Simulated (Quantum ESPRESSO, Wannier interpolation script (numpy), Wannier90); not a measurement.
# 1T CrTe2 monolayer: intrinsic Hall effects, part 2 of 3

How large a transverse current does the Berry curvature of 1T CrTe2 monolayer drive, and how does it follow the filling?

Quantum ESPRESSO and Wannier90; PBE, plane waves, spinors with spin–orbit coupling; Wannier interpolation.

So far. Step 3 (Relaxation): Over 5 geometries the lattice constant goes from 3.723 to 3.717 Å and the thickness between the outer atoms from 3.33 to 3.31 Å; the total force ends at 5.0e-4 eV/Å. Step 4 (SCF on spinors): The run ends ferromagnetic, in the typed pattern.

## (8) Wannier90

Level of this step: PBE plane-wave DFT on spinors with spin-orbit coupling, PseudoDojo norm-conserving fully relativistic potentials; Wannier functions (Wannier90).

Wannier90 first disentangles the subspace, then fixes the gauge.

Input file w.win:

```
num_wann = 28
num_bands = 94
exclude_bands = 1-28
dis_win_max = 19.27
dis_froz_max = 4.05
dis_num_iter = 200
dis_conv_tol = 1e-7
dis_mix_ratio = 0.8
num_iter = 200
conv_tol = 1e-6
conv_window = 4
num_print_cycles = 50
guiding_centres = true
spinors = true
spn_formatted = true
write_u_matrices = true
begin projections
f=-0.000000,-0.000000,0.500000:s;d
f=0.333333,0.666667,0.602070:s;p
f=0.666667,0.333333,0.397930:s;p
end projections
begin unit_cell_cart
ang
 3.71687497 0.00000000 0.00000000
 -1.85843748 3.21890814 0.00000000
 0.00000000 0.00000000 16.20000000
end unit_cell_cart
begin atoms_frac
Cr -0.00000000 -0.00000000 0.50000000
Te 0.33333333 0.66666667 0.60207039
Te 0.66666667 0.33333333 0.39792961
end atoms_frac
mp_grid = 4 4 1
begin kpoints
 0.0000000000 0.0000000000 0.0000000000
 0.0000000000 0.2500000000 0.0000000000
 0.0000000000 0.5000000000 0.0000000000
 ... (the rest of the uniform mesh)
end kpoints
```

On the command line:

```bash
> OMP_NUM_THREADS=1 mpirun -n 4 wannier90.x w > wannier90.out
```

The program printed:

```text
[excerpt: banners, tables of k-points and intermediate centres left out]
                                    SYSTEM
                                    ------
                              Lattice Vectors (Ang)
                    a_1     3.716875   0.000000   0.000000
                    a_2    -1.858437   3.218908   0.000000
                    a_3     0.000000   0.000000  16.200000
                   Unit Cell Volume:     193.82132  (Ang^3)
                        Reciprocal-Space Vectors (Ang^-1)
                    b_1     1.690448   0.975981  -0.000000
                    b_2     0.000000   1.951962   0.000000
                    b_3     0.000000  -0.000000   0.387851
 *----------------------------------------------------------------------------*
 |   Site       Fractional Coordinate          Cartesian Coordinate (Ang)     |
 +----------------------------------------------------------------------------+
 | cr   1   0.00000   0.00000   0.50000   |    0.00000   0.00000   8.10000    |
 | te   1   0.33333   0.66667   0.60207   |   -0.00000   2.14594   9.75354    |
 | te   2   0.66667   0.33333   0.39793   |    1.85844   1.07297   6.44646    |
 *----------------------------------------------------------------------------*
                                ------------
                                K-POINT GRID
                                ------------
             Grid size =  4 x  4 x  1      Total points =   16
 *---------------------------------- MAIN ------------------------------------*
 |  Number of Wannier Functions               :                28             |
 |  Number of Objective Wannier Functions     :                28             |
[... cut ...]
[... further iterations ...]
    100    -0.307E-03     0.0273692585       42.7998263685       1.50  <-- CONV
    150    -0.225E-03     0.0189018564       42.7828109899       1.73  <-- CONV
    200    -0.768E-04     0.0184471357       42.7784956962       1.96  <-- CONV
 Final State
  WF centre and spread    1  ( -0.000015,  0.000016, -8.099983 )     2.59192589
  WF centre and spread    2  ( -0.000000, -0.000005,  8.099991 )     2.74929302
  WF centre and spread    3  (  0.000000, -0.000000, -8.099997 )     0.79916349
  WF centre and spread    4  (  0.000000, -0.000000,  8.100000 )     1.29574107
  WF centre and spread    5  ( -0.000000,  0.000000,  8.100000 )     0.83805795
  WF centre and spread    6  (  0.000000, -0.000000, -8.100000 )     1.06656411
  WF centre and spread    7  ( -0.000000, -0.000000, -8.100000 )     0.83801239
  WF centre and spread    8  ( -0.000000, -0.000000,  8.100000 )     1.06548941
  WF centre and spread    9  ( -0.000001,  0.000000,  8.100000 )     0.79350899
  WF centre and spread   10  ( -0.000000, -0.000000, -8.100000 )     1.18355518
  WF centre and spread   11  (  0.000001,  0.000000, -8.100000 )     0.79349110
  WF centre and spread   12  (  0.000000, -0.000000, -8.100000 )     1.18159578
  WF centre and spread   13  ( -0.001232,  2.146735, -5.834295 )     1.80058137
  WF centre and spread   14  ( -0.474343,  1.818331, -6.665706 )     1.67302083
  WF centre and spread   15  ( -0.395534,  2.572077, -6.679256 )     1.74228528
  WF centre and spread   16  ( -0.009852,  2.139595, -5.822430 )     1.75191398
  WF centre and spread   17  (  0.567713,  2.275428, -6.676902 )     1.73899584
  WF centre and spread   18  (  0.527750,  1.899576, -6.648298 )     1.67153383
  WF centre and spread   19  ( -0.170702,  1.589505, -6.677480 )     1.74116965
  WF centre and spread   20  ( -0.042935,  2.726601, -6.649041 )     1.67155446
  WF centre and spread   21  (  1.859646,  1.072203,  5.834294 )     1.80057775
  WF centre and spread   22  (  2.332798,  1.400553,  6.665703 )     1.67301952
  WF centre and spread   23  (  2.254254,  0.647082,  6.679219 )     1.74232953
  WF centre and spread   24  (  1.868287,  1.079313,  5.822431 )     1.75191266
  WF centre and spread   25  (  1.290815,  0.943096,  6.676919 )     1.73898752
  WF centre and spread   26  (  1.330699,  1.319357,  6.648299 )     1.67153243
  WF centre and spread   27  (  2.028785,  1.629513,  6.677505 )     1.74112802
  WF centre and spread   28  (  1.901346,  0.492304,  6.649038 )     1.67155467
  Sum of centres and spreads ( 14.867478, 25.751279,-16.199988 )    42.77849571
         Spreads (Ang^2)       Omega I      =    35.462976972
        ================       Omega D      =     0.046094015
                               Omega OD     =     7.269424710
    Final Spread (Ang^2)       Omega Total  =    42.778495696
 Writing checkpoint file w.chk... done
 *---------------------------------------------------------------------------*
 |                               PLOTTING                                    |
 *---------------------------------------------------------------------------*
 *===========================================================================*
 *===========================================================================*
 All done: wannier90 exiting
```

Read from the output:

```
gauge-invariant spread : 35.46 Å²
diagonal spread        : 0.04609 Å²
off-diagonal spread    : 7.269 Å²
total spread           : 42.78 Å²
```

## (9) Check of the interpolation

Before any sum the model is held against the path.

Input file w.win:

```
(the same file with)
geninterp = true
```

On the command line:

```bash
> OMP_NUM_THREADS=1 postw90.x w > geninterp.out
```

The program printed:

```text
[excerpt: banners, tables of k-points and intermediate centres left out]
                                    SYSTEM
                                    ------
                              Lattice Vectors (Ang)
                    a_1     3.716875   0.000000   0.000000
                    a_2    -1.858437   3.218908   0.000000
                    a_3     0.000000   0.000000  16.200000
                   Unit Cell Volume:     193.82132  (Ang^3)
                        Reciprocal-Space Vectors (Ang^-1)
                    b_1     1.690448   0.975981  -0.000000
                    b_2     0.000000   1.951962   0.000000
                    b_3     0.000000  -0.000000   0.387851
 *----------------------------------------------------------------------------*
 |   Site       Fractional Coordinate          Cartesian Coordinate (Ang)     |
 +----------------------------------------------------------------------------+
 | cr   1   0.00000   0.00000   0.50000   |    0.00000   0.00000   8.10000    |
 | te   1   0.33333   0.66667   0.60207   |   -0.00000   2.14594   9.75354    |
 | te   2   0.66667   0.33333   0.39793   |    1.85844   1.07297   6.44646    |
 *----------------------------------------------------------------------------*
 *-------------------------------- POSTW90 -----------------------------------*
 |  Number of Wannier Functions               :                28             |
 |  Number of electrons per state             :                 1             |
 |  Scissor shift applied to conduction bands :             0.000             |
 |  Number of valence bands                   :       not defined             |
 |  Fermi energy (eV)                         :             0.000             |
 |  Output verbosity (1=low, 5=high)          :                 1             |
[... cut ...]
 *----------------------------------------------------------------------------*
 *----------------------------------------------------------------------------*
 *------------------------Generic Band Interpolation--------------------------*
 |  Compute Properties at given k-points      :                 T             |
 |  Calculate band gradients                  :                 F             |
 |  Write data into a single file             :                 T             |
 *----------------------------------------------------------------------------*
 *---------------------------------- K-MESH ----------------------------------*
 +----------------------------------------------------------------------------+
 |                    Distance to Nearest-Neighbour Shells                    |
 |                    ------------------------------------                    |
 |          Shell             Distance (Ang^-1)          Multiplicity         |
 |          -----             -----------------          ------------         |
 +----------------------------------------------------------------------------+
 | The b-vectors are chosen automatically                                     |
 | The following shells are used:                       1,  2                 |
 +----------------------------------------------------------------------------+
 |                        Shell   # Nearest-Neighbours                        |
 |                        -----   --------------------                        |
 |                          1               2                                 |
 |                          2               6                                 |
 +----------------------------------------------------------------------------+
 | Completeness relation is fully satisfied [Eq. (B1), PRB 56, 12847 (1997)]  |
 +----------------------------------------------------------------------------+
 |                  b_k Vectors (Ang^-1) and Weights (Ang^2)                  |
 |                  ----------------------------------------                  |
 |            No.         b_k(x)      b_k(y)      b_k(z)        w_b           |
 |            ---        --------------------------------     --------        |
 +----------------------------------------------------------------------------+
 |                           b_k Directions (Ang^-1)                          |
 |                           -----------------------                          |
 |            No.           x           y           z                         |
 |            ---        --------------------------------                     |
 +----------------------------------------------------------------------------+
 Reading restart information from file w.chk :
 written on   at 02:46:10 ... done
 *---------------------------------------------------------------------------*
 |                      Generic Band Interpolation routines                  |
 *---------------------------------------------------------------------------*
 |                                All done.                                  |
 *---------------------------------------------------------------------------*
 *===========================================================================*
 *===========================================================================*
 All done: postw90 exiting
```

Wannier model against the run's bands. The electronic bands at the labelled points (eV, zero at the Fermi level; # counts the bands kept):

```csv
point,#11,#12,#13,#14,#15,#16,#17,#18
Γ,-0.76,1.06,1.26,1.64,1.65,1.76,1.78,1.96
halfway,-0.68,-0.66,-0.05,0.07,0.80,1.41,1.48,2.46
M,-1.09,-0.68,-0.52,-0.45,-0.43,1.08,2.08,2.39
halfway,-1.49,-1.37,-0.68,-0.47,-0.32,1.66,1.76,2.03
K,-1.46,-1.38,-0.77,-0.38,-0.32,1.58,1.64,2.28
halfway,-0.95,-0.68,-0.43,-0.11,0.36,1.74,1.85,2.00
Γ,-0.76,1.06,1.26,1.64,1.65,1.76,1.78,1.96
```

The same for DFT:

```csv
point,#11,#12,#13,#14,#15,#16,#17,#18
Γ,-0.76,1.06,1.26,1.64,1.65,1.76,1.78,1.96
M,-1.09,-0.68,-0.52,-0.45,-0.43,1.08,2.08,2.39
K,-1.47,-1.40,-0.78,-0.35,-0.28,1.52,1.59,2.26
Γ,-0.76,1.06,1.26,1.64,1.65,1.76,1.78,1.96
```

This step gave:

```yaml
miss_along_the_path_near_the_fermi_energy_r_m_s: 0.0299 eV
miss_along_the_path_near_the_fermi_energy_largest: 0.1265 eV
```

## (10) Hall conductivity by postw90

postw90 sums the same curvature point by point at zero temperature, here on a coarse mesh as a check of size and sign.

Input file w.win:

```
(the same file with)
berry = true
berry_task = ahc
berry_kmesh = 48 48 1
berry_curv_adpt_kmesh = 3
berry_curv_adpt_kmesh_thresh = 50
fermi_energy_min = 0.0543
fermi_energy_max = 2.0543
fermi_energy_step = 0.1
```

On the command line:

```bash
> OMP_NUM_THREADS=1 mpirun -n 4 postw90.x w > ahc.out
```

The program printed:

```text
[excerpt: banners, tables of k-points and intermediate centres left out]
                                    SYSTEM
                                    ------
                              Lattice Vectors (Ang)
                    a_1     3.716875   0.000000   0.000000
                    a_2    -1.858437   3.218908   0.000000
                    a_3     0.000000   0.000000  16.200000
                   Unit Cell Volume:     193.82132  (Ang^3)
                        Reciprocal-Space Vectors (Ang^-1)
                    b_1     1.690448   0.975981  -0.000000
                    b_2     0.000000   1.951962   0.000000
                    b_3     0.000000  -0.000000   0.387851
 *----------------------------------------------------------------------------*
 |   Site       Fractional Coordinate          Cartesian Coordinate (Ang)     |
 +----------------------------------------------------------------------------+
 | cr   1   0.00000   0.00000   0.50000   |    0.00000   0.00000   8.10000    |
 | te   1   0.33333   0.66667   0.60207   |   -0.00000   2.14594   9.75354    |
 | te   2   0.66667   0.33333   0.39793   |    1.85844   1.07297   6.44646    |
 *----------------------------------------------------------------------------*
 *-------------------------------- POSTW90 -----------------------------------*
 |  Number of Wannier Functions               :                28             |
 |  Number of electrons per state             :                 1             |
 |  Scissor shift applied to conduction bands :             0.000             |
 |  Number of valence bands                   :       not defined             |
 |  Fermi energy     :      21 steps from    0.054 to    2.054 eV             |
 |  Output verbosity (1=low, 5=high)          :                 1             |
[... cut ...]
 ==========    -0.0838     1.2744    64.3480
 Fermi energy (ev):    1.0543
  Points triggering refinement:    4( 0.17%)
 AHC (S/cm)       x          y          z
 ==========     0.7643     0.4681    43.5787
 Fermi energy (ev):    1.1543
  Points triggering refinement:   17( 0.74%)
 AHC (S/cm)       x          y          z
 ==========    -0.2086     0.4191    34.7384
 Fermi energy (ev):    1.2543
  Points triggering refinement:   14( 0.61%)
 AHC (S/cm)       x          y          z
 ==========     0.1128     0.4656    46.2716
 Fermi energy (ev):    1.3543
  Points triggering refinement:    9( 0.39%)
 AHC (S/cm)       x          y          z
 ==========    -0.8021    -0.4432    66.6960
 Fermi energy (ev):    1.4543
  Points triggering refinement:    0( 0.00%)
 AHC (S/cm)       x          y          z
 ==========     0.1903     0.5436    83.4369
 Fermi energy (ev):    1.5543
  Points triggering refinement:    0( 0.00%)
 AHC (S/cm)       x          y          z
 ==========     0.0956     1.0533    89.4175
 Fermi energy (ev):    1.6543
  Points triggering refinement:    0( 0.00%)
 AHC (S/cm)       x          y          z
 ==========    -0.9409     0.1301    57.7231
 Fermi energy (ev):    1.7543
  Points triggering refinement:    8( 0.35%)
 AHC (S/cm)       x          y          z
 ==========     0.2169    -0.3485    48.5666
 Fermi energy (ev):    1.8543
  Points triggering refinement:    6( 0.26%)
 AHC (S/cm)       x          y          z
 ==========     0.1391    -0.2060    44.9547
 Fermi energy (ev):    1.9543
  Points triggering refinement:    0( 0.00%)
 AHC (S/cm)       x          y          z
 ==========    -0.0859     0.3891     3.9059
 Fermi energy (ev):    2.0543
  Points triggering refinement:    0( 0.00%)
 AHC (S/cm)       x          y          z
 ==========    -0.0835     0.3355   -49.4977
 *===========================================================================*
 *===========================================================================*
 All done: postw90 exiting
```

T = 0 K, mesh [48, 48, 1]. The anomalous Hall conductivity, xy by shift of the Fermi energy, zero at the Fermi energy typed for the model:

```csv
shift of the Fermi energy (eV),"anomalous Hall conductivity, xy (e²/h)"
-1.000,-0.133
-0.900,-0.722
-0.800,-0.478
-0.700,-0.695
-0.600,1.73
-0.500,-0.236
-0.400,-0.276
-0.300,0.156
-0.200,0.308
-0.100,0.269
0.000,0.182
0.100,0.145
0.200,0.194
0.300,0.279
0.400,0.349
0.500,0.374
0.600,0.241
0.700,0.203
0.800,0.188
0.900,0.016
1.000,-0.207
```

The scan is centred on the Fermi energy typed for the model. At zero temperature and on this coarse mesh it is a rough check: at zero shift it gives 0.182 against 0.121 from the script's dense sum, whose Fermi energy is moved by +26 meV.

(Continued in part 3 of 3.)

[Logs and program files are shortened in this print: banners, set-up blocks, solver, clock and traceback lines can be left out without a mark of their own.]

[Logs are printed without paths, hosts, clocks, repeated set-up lines and the standing remarks that a program may print on its own settings, such as how far it seeks lower states.]

[Hosts, paths, dates, database ids (printed as entryN), source tags and the programs' standing remarks are cut or masked in the printed files.]

[Where a cell is said to come from a database of computed structures, the database is the Materials Project.]

[Lattice constants of own cells that a recipe calls measured were typed without a cited source.]

[This study's Quantum ESPRESSO runs used version 7.5.]
